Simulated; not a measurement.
# LiH/LiF: band offsets and transmission through a thin layer, part 2 of 6

Wanted: offsets, T(E) and decay with thickness for LiH/LiF. The lead is LiH rock salt(111) and the layer set into it LiF rock salt(111), on a common net of side 2.857 Å (+0.8 % and -0.7 % against typed lattice constants near PBE's). Layer spacings come from each crystal relaxed along the normal on that net, and the joins take the mean spacing. The first steps treat the bulk crystals alone. LDA has lattice constants of its own, so the true strain differs.

LDA DFT, plane waves, PAW files (the session's first sound run).

So far. Step 3 (Band edges, strain -0.0073, crystal LiF rock salt(111)): The searched edges give 9.02 eV, as on the mesh.

**4. Relaxing along the normal, strain 0.0076, crystal LiH rock salt(111)**

System of this step: LiH. Symmetry: R-3m, No. 166, trigonal system. Conventional cell: a = 2.857 Å, b = 2.857 Å, c = 6.909 Å, α = 90.00°, β = 90.00°, γ = 120.00°. Nearest to Li lie 6 H at 2.01 Å. Nearest to H lie 6 Li at 2.01 Å. Farther neighbours are not listed.

The crystal is held to the common net and relaxed along the normal.

Input file input.yaml:

```yaml
crystal:
  lattice:
    - [2.857, 0.0, 0.0]
    - [-1.4285, 2.4742345786, 0.0]
    - [0.0, 0.0, 6.9086558186]
  atoms:
    - { symbol: Li, position: [0.0, 0.0, 0.0] }
    - { symbol: H, position: [0.3333333333, 0.6666666667, 0.1666666667] }
    - { symbol: Li, position: [0.6666666667, 0.3333333333, 0.3333333333] }
    - { symbol: H, position: [0.0, 0.0, 0.5] }
    - { symbol: Li, position: [0.3333333333, 0.6666666667, 0.6666666667] }
    - { symbol: H, position: [0.6666666667, 0.3333333333, 0.8333333333] }
kpoints:
  mp_grid: { grid: [12, 12, 4] }
scf:
  occupations: { method: fixed }
  max_iter: 120
hamiltonian:
  xc: lda
output: {}
relax:
  f_tol: 0.01
  max_steps: 40
  cell: { fix: [a, b, angles] }
```

Run with:

```bash
$ dft run input.yaml --threads 4 --pin off --max-ram 8192MiB --backend cpu --events-out ev --progress --plain --runs-dir out
```

Numbers of over 12 decimals in the logs are rounded to 6 here.

The program printed:

```text
[...]
Crystal: 6 atoms, lattice volume = 48.837 Å³
Basis set: ecut = 420 eV, 947 PW (Γ)
Bands: 12, of which v1, the nominal top of the filled ones, is band 6 counted from 1 (5 counted from 0)
Symmetry: 36 space group operations
[...]
k-points: 69 of 576
[...]
SCF iter   1: F=—  HF=-654.631825 eV  |F-HF|=—  |Δ(HF+E_count)|=         —  Δρ=1.23e-2  dr2=4.80e-2  ethr=1.77e-3  ⟨swp⟩=3.2  Hψ=3496  notcnv=0  defer=262
[...]
SCF iter   6: F=-654.601187 eV  HF=-654.601187 eV  |F-HF|=4.55e-13  |Δ(HF+E_count)|=  4.34e-10  Δρ=7.47e-8  dr2=1.07e-12  ethr=2.12e-11  ⟨swp⟩=1.6  Hψ=2064  notcnv=0
SCF 1 converged in 6 iterations: F = -654.601187 eV  dr2 = 1.07e-12
[...]
relax step   1: F+E_penalty+E_count = -654.60118677 eV  Δ(F+E_penalty+E_count) = +0.000e0 eV  max|allowed force component| = 2.140e-27 eV/Å  Δτ_max = 0.0000 Å  P = -3.036 GPa  Ω = 48.837 Å³  fix = [a, b, alpha, beta, gamma]  reactions: a -3.432, b -3.432 GPa  (6 SCF iters, dr2 threshold 1.00e-7 eV, accepted)
Crystal: 6 atoms, lattice volume = 47.530 Å³
Basis set: ecut = 420 eV, 923 PW (Γ)
[...]
SCF iter   4: F=-654.610099 eV  HF=-654.610099 eV  |F-HF|=1.23e-9  |Δ(HF+E_count)|=   3.86e-7  Δρ=2.40e-6  dr2=1.13e-9  ethr=5.00e-9  ⟨swp⟩=3.1  Hψ=1730  notcnv=0
SCF 2 converged in 4 iterations: F = -654.610099 eV  dr2 = 1.13e-9
relax step   2: F+E_penalty+E_count = -654.61009891 eV  Δ(F+E_penalty+E_count) = -8.912e-3 eV  max|allowed force component| = 1.416e-26 eV/Å  Δτ_max = 0.0000 Å  P = -2.165 GPa  Ω = 47.530 Å³  energy of the carried Pulay correction = +8.609e-4 eV  fix = [a, b, alpha, beta, gamma]  reactions: a -3.391, b -3.391 GPa  (4 SCF iters, dr2 threshold 6.00e-7 eV, accepted)
Crystal: 6 atoms, lattice volume = 47.678 Å³
[...]
SCF iter   3: F=-654.610130 eV  HF=-654.610130 eV  |F-HF|=4.46e-9  |Δ(HF+E_count)|=   5.40e-7  Δρ=6.83e-6  dr2=1.43e-8  ethr=1.72e-9  ⟨swp⟩=4.0  Hψ=1912  notcnv=0
SCF 3 converged in 3 iterations: F = -654.610130 eV  dr2 = 1.43e-8
relax step   3: F+E_penalty+E_count = -654.61012998 eV  Δ(F+E_penalty+E_count) = -3.107e-5 eV  max|allowed force component| = 1.390e-26 eV/Å  Δτ_max = 0.0000 Å  P = -2.269 GPa  Ω = 47.678 Å³  energy of the carried Pulay correction = +7.621e-4 eV  fix = [a, b, alpha, beta, gamma]  reactions: a -3.401, b -3.401 GPa  (3 SCF iters, dr2 threshold 2.06e-7 eV, accepted)
[...]
SCF iter   4: F=-654.609414 eV  HF=-654.609414 eV  |F-HF|=1.14e-13  |Δ(HF+E_count)|=  1.19e-10  Δρ=3.31e-8  dr2=7.27e-14  ethr=1.00e-12  ⟨swp⟩=3.0  Hψ=1932  notcnv=0
SCF 4 converged in 4 iterations: F = -654.609414 eV  dr2 = 7.27e-14
relax step   4: F+E_penalty+E_count = -654.60941433 eV  Δ(F+E_penalty+E_count) = +7.156e-4 eV  max|allowed force component| = 5.754e-29 eV/Å  Δτ_max = 0.0000 Å  P = -2.279 GPa  Ω = 47.678 Å³  fix = [a, b, alpha, beta, gamma]  reactions: a -3.406, b -3.406 GPa  stress off target by 2.55e-2 GPa on what of the cell is left free  SCF on the basis re-selected at this cell (its energy is not comparable with the rows above)  (4 SCF iters)
[...]
SCF converged after 4 iterations
Free energy (F): -654.609414 eV
[...]
Internal energy: -654.609414 eV  (E = F + TS)
E sigma→0 (E₀):  -654.609414 eV
Fermi energy:    0.797202 eV
[...]
--- Stress (GPa, compression-positive) ---
       -3.405605      -0.000000      -0.000000
       -0.000000      -3.405605      -0.000000
       -0.000000      -0.000000      -0.025496
  P = ⅓ Tr σ = -2.2789 GPa (-22.789 kbar)
--- Relaxed structure (3 steps of the walk, 3 accepted, 1 SCFs on fresh bases) ---
[...]
cell:  # Å, volume = 47.6783 Å³
    - [2.857000, 0, 0]
    - [-1.428500, 2.474235, 0]
    - [0, 0, 6.744806]
  atoms:
    - { symbol: Li, position: [0, 0, 0] }
    - { symbol: H, position: [0.333333, 0.666667, 0.166667] }
    - { symbol: Li, position: [0.666667, 0.333333, 0.333333] }
    - { symbol: H, position: [0, 0, 0.5] }
    - { symbol: Li, position: [0.333333, 0.666667, 0.666667] }
    - { symbol: H, position: [0.666667, 0.333333, 0.833333] }
```

The job ended after 1.4 s (4 threads of Arm Neoverse V2, shared host; peak memory 0.33 GiB).

Step by step:

```
step  energy less that of the first step (eV)  largest force component (eV/Å)  pressure (GPa)  volume (Å³)
   1                                   0.0000                          0.0000           -3.04        48.84
   2                                  -0.0089                          0.0000           -2.16        47.53
   3                                  -0.0089                          0.0000           -2.27        47.68
  4*                                  -0.0082                          0.0000           -2.28        47.68
```

Relaxation steps marked * repeat the geometry before them on a plane-wave basis chosen anew for their cell, so energy and pressure can jump there.

Forces are held to the 36 operations that the run works with; a distortion that breaks them can't arise in this run.

```
conventional cell, symmetrised  before  after  change
                         a (Å)   2.857  2.857  -0.0 %
                         b (Å)   2.857  2.857  -0.0 %
                         c (Å)   6.909  6.745  -2.4 %
              volume (Å³/atom)    8.14   7.95  -2.4 %
```

The relaxed structure:

```cif
data_structure
_symmetry_space_group_name_H-M 'P 1'
_symmetry_Int_Tables_number 1
_cell_length_a 2.8570
_cell_length_b 2.8570
_cell_length_c 6.7448
_cell_angle_alpha 90.000
_cell_angle_beta 90.000
_cell_angle_gamma 120.000
_cell_volume 47.68
loop_
_atom_site_label
_atom_site_type_symbol
_atom_site_fract_x
_atom_site_fract_y
_atom_site_fract_z
_atom_site_occupancy
Li1 Li 0.00000 0.00000 0.00000 1
H2 H 0.33333 0.66667 0.16667 1
Li3 Li 0.66667 0.33333 0.33333 1
H4 H 0.00000 0.00000 0.50000 1
Li5 Li 0.33333 0.66667 0.66667 1
H6 H 0.66667 0.33333 0.83333 1
```

This step gave:

```
free energy  : -654.6094 eV
Fermi energy : 0.7972 eV
pressure     : -2.279 GPa
```

**5. The bulk crystal and its band edges, strain 0.0076, crystal LiH rock salt(111)**

The band edges of the next crystal.

Edit input.yaml of step 4 so:

```diff
@@ -4,3 +4,3 @@
     - [-1.4285, 2.4742345786, 0.0]
-    - [0.0, 0.0, 6.9086558186]
+    - [0.0, 0.0, 6.744805743]
   atoms:
@@ -14,2 +14,3 @@
   mp_grid: { grid: [12, 12, 4] }
+  band_path: { path: [VBM, CBM], npoints: 24 }
 scf:
@@ -19,6 +20,7 @@
   xc: lda
-output: {}
-relax:
-  f_tol: 0.01
-  max_steps: 40
-  cell: { fix: [a, b, angles] }
+output:
+  eigenvalues: true
+checkpoint:
+  write: LiH.run
+  compress: false
+  write_wavefunctions: false
```

The program printed:

```text
[...]
Crystal: 6 atoms, lattice volume = 47.678 Å³
Basis set: ecut = 420 eV, 923 PW (Γ)
Bands: 12, of which v1, the nominal top of the filled ones, is band 6 counted from 1 (5 counted from 0)
Symmetry: 36 space group operations
[...]
k-points: 69 of 576
[...]
SCF iter   1: F=—  HF=-654.639825 eV  |F-HF|=—  |Δ(HF+E_count)|=         —  Δρ=1.25e-2  dr2=4.71e-2  ethr=1.77e-3  ⟨swp⟩=3.2  Hψ=3511  notcnv=0  defer=258
[...]
SCF iter   6: F=-654.609414 eV  HF=-654.609414 eV  |F-HF|=5.68e-13  |Δ(HF+E_count)|=  4.01e-10  Δρ=7.79e-8  dr2=1.12e-12  ethr=2.20e-11  ⟨swp⟩=5.0  Hψ=3663  notcnv=0
SCF 1 converged in 6 iterations: F = -654.609414 eV  dr2 = 1.12e-12
[...]
SCF converged after 6 iterations
Free energy (F): -654.609414 eV
[...]
Internal energy: -654.609414 eV  (E = F + TS)
E sigma→0 (E₀):  -654.609414 eV
Fermi energy:    0.797203 eV
[...]
--- Band table (eV; the first three rows and the last of 69) ---
  k-point 0: bands = [... 2 lower, -42.5864, -4.8146, -2.8796, -2.8796, 8.3570, 8.3570, 14.6551, 14.6551, ... 2 higher]
  k-point 1: bands = [... 2 lower, -42.5751, -4.6837, -3.6729, -2.1007, 6.4669, 10.9428, 14.1251, 15.4999, ... 2 higher]
  k-point 2: bands = [... 2 lower, -42.5710, -4.2962, -4.2962, -1.7391, 5.7299, 13.8562, 13.8562, 13.9445, ... 2 higher]
  k-point 68: bands = [... 2 lower, -42.5661, -0.5079, -0.5079, -0.5079, 5.5780, 5.5780, 5.5780, 7.6427, ... 2 higher]
```

Wall time 1.4 s (4 threads); peak memory 0.3 GiB; 4.5 s of CPU time.

Numbers from this step:

```
gap on the k-mesh : 2.600 eV
gap on path       : 2.600 eV, by band count; negative where bands overlap
```

Levels at VBM (eV): -2.46, -2.46, 0.00, 2.60, 4.99, 4.99.

The searched edges give 2.60 eV, as on the mesh.

(Part 2 of 6 ends here.)

[Logs are printed without paths, hosts, clocks, repeated set-up lines and the standing remarks that a program may print on its own settings, such as how far it seeks lower states.]

[Hosts, paths, dates, database ids (printed as entryN), source tags and the programs' standing remarks are cut or masked in the printed files.]
